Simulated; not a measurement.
# From PBE to G0W0: TeMoS (2H monolayer)

Aim: the quasiparticle gap of TeMoS (2H monolayer), starting from PBE.

Main program and level: unnamed code; PBE, then G0W0 on it, plane waves, PAW.

This is a report of a sequence of runs, with most program output left out.

## Step 1: The starting structure

The cell holds 3 atoms: 1 Mo, 1 S and 1 Te. Its edges and angles: a = 3.367 Å, b = 3.367 Å, c = 34.000 Å, α = 90.0°, β = 90.0°, γ = 120.0°. Vacuum lies along c.

The start is a generated structure, not a measured one. At the settings of the band run the largest force is still 0.12 eV/Å. Spin-orbit coupling is left out unless a step names it. The Coulomb interaction is cut off across the vacuum.

## Step 2: Relaxation

Gaps follow bond lengths, so the structure is brought to rest first.

This step: DFT, PBE-D3(BJ), plane waves, PAW; PAW set soft_1.

Contents of input.yaml:

```yaml
crystal:
  lattice:
    - [3.3675, 0.0, 0.0]
    - [-1.68375, 2.9163405472, 0.0]
    - [0.0, 0.0, 34.0]
  atoms:
    - { symbol: Mo, position: [0.3333333333, 0.6666666667, 0.5] }
    - { symbol: S, position: [0.6666666667, 0.3333333333, 0.5497058823] }
    - { symbol: Te, position: [0.6666666667, 0.3333333333, 0.4502941177] }
  periodic: [true, true, false]
kpoints:
  mp_grid: { grid: [9, 9, 1] }
hamiltonian:
  xc: pbe
  dispersion: d3bj
  pseudopotentials: { kind: paw, paw: { folder: soft_1 } }
scf:
  occupations: { method: fermi_dirac, width: 0.02 }
relax:
  f_tol: 0.01
  max_steps: 100
  cell: {}
output:
  write_density: true
  write_potential: true
  elf: true
  volumetric_format: npy
```

Run with:

```console
> dft run input.yaml --threads 8 --pin off --max-ram 17510MiB --backend cpu --events-out ev --progress --plain --runs-dir out
```

It took 17 s on 8 threads of Arm Neoverse N1, shared host; peak memory 0.8 GiB.

Step by step:

```csv
step,energy less that of the first step (eV),largest force component (eV/Å),volume (Å³)
1,0.0000,5.3428,333.91
2,-0.4908,1.5768,333.96
3,-0.5686,0.3827,327.62
4,-0.5746,0.1554,326.19
5,-0.5757,0.0075,325.88
6*,-0.5754,0.0072,325.88
```

Relaxation steps marked * repeat the geometry before them on a plane-wave basis chosen anew for their cell, so energy and pressure can jump there.

The run keeps the 6 symmetry operations that it works with, so distortions that break them were not tested.

```
cell as run  before  after  change
      a (Å)   3.367  3.327  -1.2 %
      b (Å)   3.367  3.327  -1.2 %
```

The atoms that moved most (Å, along periodic axes as changes of fractional coordinates times the final cell, across vacuum about the mean position):

```csv
atom,dx,dy,dz,length
Mo1,0.000,0.000,0.144,0.144
Te3,0.000,0.000,-0.077,0.077
S2,0.000,0.000,-0.067,0.067
```

The relaxed structure:

```xyz
3
Lattice="3.3268 0.0000 0.0000 -1.6634 2.8811 0.0000 0.0000 0.0000 34.0000" Properties=species:S:1:pos:R:3
Mo    0.0000    1.9207   17.1441
S     1.6634    0.9604   18.6233
Te    1.6634    0.9604   15.2326
```

## Step 3: The PBE band structure

The cheap functional maps the bands first; the places of the edges decide which points the dearer methods must see.

This step: DFT, PBE, plane waves, PAW; PAW set soft_1.

The cell differs from the one that the last finished run ended in (c 34.000 → 30.000 Å).

Contents of input.yaml:

```yaml
crystal:
  lattice:
    - [3.3267677371, 0.0, 0.0]
    - [-1.6633838686, 2.8810653728, 0.0]
    - [0.0, 0.0, 30.0]
  atoms:
    - { symbol: Mo, position: [0.3333333333, 0.6666666667, 0.5072025434] }
    - { symbol: S, position: [0.6666666667, 0.3333333333, 0.5565121321] }
    - { symbol: Te, position: [0.6666666667, 0.3333333333, 0.4434878679] }
  periodic: [true, true, false]
kpoints:
  mp_grid: { grid: [6, 6, 1] }
  band_path:
    path:
      - [0, 0, 0]
      - [0.5, 0, 0]
      - [0.3333333333333, 0.3333333333333, 0]
      - [0, 0, 0]
    npoints: 10
hamiltonian:
  xc: pbe
  pseudopotentials: { kind: paw, paw: { folder: soft_1 } }
scf:
  occupations: { method: fermi_dirac, width: 0.02 }
  n_extra_bands: 5
output:
  eigenvalues: true
  forces: true
  stress: true
  write_density: true
  write_potential: true
  elf: true
  volumetric_format: npy
```

The job ended after 4.5 s (8 threads; peak memory 0.68 GiB).

Numbers from this step:

```yaml
filled_bands: 18
gap: 1.165 eV
valence_top_at: Γ
conduction_bottom_at: k = (0.200, 0.200, 0.000)
least_direct_gap: 1.513 eV
cell_height: 30 Å
thickness_between_outer_atoms: 3.391 Å
ionisation_potential_top_face: 5.910 eV
electron_affinity_top_face: 4.745 eV
```

The gap is indirect, with the least direct gap 0.35 eV higher.

Electronic bands along the path, in eV, zero at the top of the highest nominally filled band:

```
  point  band 15  band 16  band 17  band 18  band 19  band 20  band 21  band 22
      Γ    -2.59    -0.92    -0.92     0.00     2.61     2.61     3.74     3.74
halfway    -2.63    -1.84    -1.07    -0.63     1.40     2.22     2.68     3.61
      M    -3.02    -2.07    -0.76    -0.53     1.73     1.82     3.21     3.83
halfway    -3.18    -2.39    -2.00    -0.35     1.48     2.21     2.86     3.61
      K    -3.41    -3.16    -2.10    -0.32     1.19     2.15     2.92     4.27
halfway    -3.04    -1.75    -1.58    -0.44     1.20     1.96     2.47     3.59
      Γ    -2.59    -0.92    -0.92     0.00     2.61     2.61     3.74     3.74
```

Electrostatic potential energy in the ca plane at fractional y = 0.333, with atoms of S and Te within 0.2 Å of it. With pseudopotentials it is smooth inside the atoms' cores, unlike the true potential.

Values in eV, 5 rows by 16 columns, each cell a mean:
```
 -1  -1  -1  -1  -1  -2 -21 -29  -9  -8 -27  -8   1   1   1   1
 -1  -1  -1  -1  -1  -3 -22 -14 -12 -12 -39 -17   0   1   1   1
 -1  -1  -1  -1  -1  -2 -22 -29  -9  -9 -29  -8   1   1   1   1
 -1  -1  -1  -1  -1  -1  -5  -8 -11 -13  -4  -1   1   1   1   1
 -1  -1  -1  -1  -1  -1  -5  -7 -11 -13  -4  -1   1   1   1   1
```
Columns run along c (16.0 Å, from fractional 0.21 to 0.74 of the cell; values clipped at the 3rd and 97th percentile), rows up along a (3.3 Å). Atoms in or near the plane, at fractional coordinates: S at (0.56, 0.67), Te at (0.44, 0.67).

Valence density in the ca plane at fractional y = 0.333, with atoms of S and Te within 0.2 Å of it. It is the smooth field of the valence electrons, not physical close to the nuclei.

Ten steps, logarithmic in the rise over the least value, from '0' (0 e/Å³) to '9' (15 e/Å³), each cell a mean:
```
00000000000000001234432222233332100000000000
00000000000000012368853212344443100000000000
00000000000000012489963212343343200000000000
00000000000000012479963212344343100000000000
00000000000000001356643222344432100000000000
00000000000000001223332222233321000000000000
00000000000000000112222233221110000000000000
00000000000000000111112233221100000000000000
00000000000000000122222223222211000000000000
```
Columns run along c (16.0 Å, from fractional 0.21 to 0.74 of the cell), rows up along a (3.3 Å). Atoms in or near the plane, at fractional coordinates: S at (0.56, 0.67), Te at (0.44, 0.67).

## Step 4: One-shot GW

Now the one-shot GW correction: screening in the RPA, then the self-energy of the levels asked for. This step takes PAW set soft_1 files.

This step: G0W0 on PBE, plane waves, PAW; PAW set soft_1.

input.yaml, the sections that differ from step 3:

```yaml
kpoints:
  mp_grid: { grid: [6, 6, 1] }
scf:
  occupations: { method: fixed }
  convergence: { dr2_threshold: 1.0e-10 }
gw:
  n_empty_bands: 342
  ecut_chi: 65.0
  qp_bands: [v2, c2]
  qp_kpoints: band_edges
  screening: { model: contour_deformation }
# crystal, hamiltonian: as in step 3
# output: removed
```

The job ended after 2.5 min (8 threads; peak memory 4.6 GiB; 17 min of CPU time).

This step gave:

```
bands summed                                 : 360
plane waves in the screening matrix          : 327
q-points in the mesh                         : 36
G0W0 gap on the mesh                         : 1.811 eV
k of the valence top                         : 0, 0, 0
k of the conduction bottom                   : 0.1667, 0.1667, 0
starting gap on the mesh                     : 1.193 eV
Z at the valence top                         : 0.7044
Z at the conduction bottom                   : 0.7182
least direct G0W0 gap on the computed points : 2.136 eV
```

The gap on the mesh goes from 1.19 eV to 1.81 eV, a correction of +0.62 eV. Between the two edge states, bare exchange in place of the xc potential would open the gap by 4.91 eV, and correlation takes back 4.30 eV. The start differs from the 1.16 eV found before because this mesh misses an edge.

Limits: finite bands, cutoff and mesh; coarse mesh for a sheet; no spin-orbit coupling. v1 is the top filled band, c1 the lowest empty one. The levels before and after the correction (eV, zero at the valence-band top of each column):

```csv
,conduction bottom,valence top
Kohn-Sham,1.19,0.00
G0W0,1.81,0.00
```

|  | level | occupation | energy (eV) |
| --- | --- | --- | --- |
| Kohn-Sham | Γ v2 | 2 | -0.919 |
| Kohn-Sham | Γ v1 | 2 | 0.000 |
| Kohn-Sham | Γ c1-c2 | 0 | 2.611 |
| Kohn-Sham | (0.167 0.167 0) v2 | 2 | -1.578 |
| Kohn-Sham | (0.167 0.167 0) v1 | 2 | -0.443 |
| Kohn-Sham | (0.167 0.167 0) c1 | 0 | 1.198 |
| Kohn-Sham | (0.167 0.167 0) c2 | 0 | 1.959 |
| G0W0 | Γ v2 | 2 | -0.769 |
| G0W0 | Γ v1 | 2 | 0.000 |
| G0W0 | Γ c1-c2 | 0 | 3.275 |
| G0W0 | (0.167 0.167 0) v2 | 2 | -1.735 |
| G0W0 | (0.167 0.167 0) v1 | 2 | -0.433 |
| G0W0 | (0.167 0.167 0) c1 | 0 | 1.811 |
| G0W0 | (0.167 0.167 0) c2 | 0 | 2.629 |

How the two edges are built up, in eV (the quasiparticle level is the starting level plus Σx plus Σc less Vxc):

```csv
run,edge,start,Σx,Σc,Vxc,Z,QP
G0W0,valence top,-5.16,-17.98,0.92,-17.07,0.70,-5.16
G0W0,conduction bottom,-3.97,-13.52,-3.38,-17.52,0.72,-3.35
```

The mesh misses an edge: the PBE gap is 1.19 eV on it and 1.16 eV over path and its own mesh together. Taking the shift of +0.62 eV as rigid gives 1.78 eV for the zone.

## Step 5: What spin-orbit coupling does to the gap

Spin-orbit coupling can split or shift the edges; a non-collinear run measures by how much.

This step: DFT, PBE with spin-orbit coupling, plane waves, PAW; PAW set soft_1.

Contents of input.yaml:

```yaml
crystal:
  lattice:
    - [3.3267677371, 0.0, 0.0]
    - [-1.6633838686, 2.8810653728, 0.0]
    - [0.0, 0.0, 30.0]
  atoms:
    - { symbol: Mo, position: [0.3333333333, 0.6666666667, 0.5072025434] }
    - { symbol: S, position: [0.6666666667, 0.3333333333, 0.5565121321] }
    - { symbol: Te, position: [0.6666666667, 0.3333333333, 0.4434878679] }
  periodic: [true, true, false]
kpoints:
  mp_grid: { grid: [6, 6, 1] }
  band_path:
    path:
      - [0.0, 0.0, 0.0]
      - [0.5, 0.0, 0.0]
      - [0.3333333333, 0.3333333333, 0.0]
      - [0.2, 0.2, 0.0]
    npoints: 1
hamiltonian:
  xc: pbe
  pseudopotentials: { kind: paw_fr, paw: { folder: soft_1 } }
scf:
  occupations: { method: fermi_dirac, width: 0.02 }
  n_extra_bands: 10
magnetization:
  noncollinear: true
  spin_orbit: true
output:
  eigenvalues: true
  forces: true
  stress: true
```

Elapsed: 11 s, on 8 threads; peak memory 1.6 GiB; 81 s of CPU time.

This step gave:

| Item | Value |
| --- | --- |
| gap | 1.151 eV |
| valence top at | Γ |
| conduction bottom at | k = (0.200, 0.200, 0.000) |
| least direct gap | 1.401 eV |
| cell height | 30 Å |
| thickness between outer atoms | 3.391 Å |
| ionisation potential (top face) | 5.904 eV |
| electron affinity (top face) | 4.753 eV |

The gap stands −0.01 eV against PBE.

With spin-orbit coupling the PBE gap goes from 1.165 eV to 1.151 eV, a change of −0.013 eV, read at the same corners and edge points and on the mesh. Added to the G0W0 gap, 1.783 eV (1.811 eV on the mesh, less 0.028 eV for edges off it), it gives 1.769 eV.

## Step 6: What came out

```json
{
 "PBE gap": "1.16 eV, indirect",
 "G0W0 gap on the mesh": "1.81 eV, from k = Γ to k = (0.167, 0.167, 0.000)",
 "G0W0 gap over the zone (rigid shift)": "1.78 eV",
 "with the spin-orbit change": "1.77 eV",
 "GW settings": "6×6×1 mesh, 342 empty bands, screening to 65 eV, PAW set soft_1 files",
 "known limits": "not at the basis limit; coarse mesh for a sheet"
}
```

What this shows: The correction moves the gap on the mesh from 1.19 eV to 1.81 eV (+0.62 eV): the valence edge shifts by +0.002 eV and the conduction edge by +0.61 eV on the run's own scale; in a sheet such absolute shifts are far from their band limit. Z is 0.70 and 0.72 at the edges, as usual for well-defined quasiparticles. The GW step took 2.5 min, about 34 times the 4.5 s of the PBE step. The run is at finite bands, cutoff and mesh; with a second rung (159 bands and 36 eV gave 1.81 eV, 360 bands and 65 eV 1.81 eV), a line in one over the bands estimates the limit at 1.81 eV on this mesh. The mesh in the plane is coarse for a sheet; gap and any exciton binding can still move on denser ones.

[Paths, hosts, dates, memory and timing lines, banners, echoed tables and standing remarks are left out of the program output.]

[Logs are printed without paths, hosts, clocks, repeated set-up lines and the standing remarks that a program may print on its own settings, such as how far it seeks lower states.]

[Runs of the session that timed out or met a known fault of the program may be left out.]

[Cells called generated may have been cut or substituted from an entry of the Crystallography Open Database or the Materials Project.]

[Hosts, paths, dates, database ids (printed as entryN), source tags and the programs' standing remarks are cut or masked in the printed files.]
